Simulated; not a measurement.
Computed results, one entry a study.

```
! title: 1T-SrClI bilayer (AB) in a perpendicular field
! method: plane-wave DFT, PBE-D3(BJ), built-in PAW (and 4 further levels or steps)
! program: unnamed code
! settings of one run: cutoff 420 eV, 12×12×1 k-mesh, smearing width 0.05 eV, 2 layers, stack 1T-SrClI bilayer (AB), PAW set soft 2
! cost: 12 runs, 24 min in all on 4 threads of Arm Neoverse N1, shared host (the runs of this entry)
! notes: The program’s warnings: xc potential rough in thin density. Semilocal functionals give gaps that are too small, and excitons are not included. The field series itself is without spin-orbit coupling.
! gap without field: 3.49 eV
! ionisation energy, upper face: 5.33 eV
! electron affinity, upper face: 1.84 eV
! step between the vacuum levels: -1.63 eV
! equivalent conductor thickness, atoms held: 8.47 Å
! equivalent conductor thickness, atoms relaxed: 9.88 Å
! largest split over 2k that stays linear in k at -0.2 V/Å: 0.178 eV Å
CELL_PARAMETERS angstrom
4.56095 0.00000 0.00000
-2.28048 3.94990 0.00000
0.00000 0.00000 27.40315
ATOMIC_POSITIONS crystal
I 0.66667 0.33333 0.32843
Sr 0.00000 0.00000 0.39862
Cl 0.33333 0.66667 0.44522
I 0.00000 0.00000 0.55435
Sr 0.33333 0.66667 0.62404
Cl 0.66667 0.33333 0.67157
```

[Logs are printed without paths, hosts, clocks, repeated set-up lines and the standing remarks that a program may print on its own settings, such as how far it seeks lower states.]

[Hosts, paths, dates, database ids (printed as entryN), source tags and the programs' standing remarks are cut or masked in the printed files.]

[Maps of the electrostatic potential energy from the program leave out the sawtooth potential of an applied field or a dipole correction, so their vacuum need not be flat; planar profiles and work functions include it.]
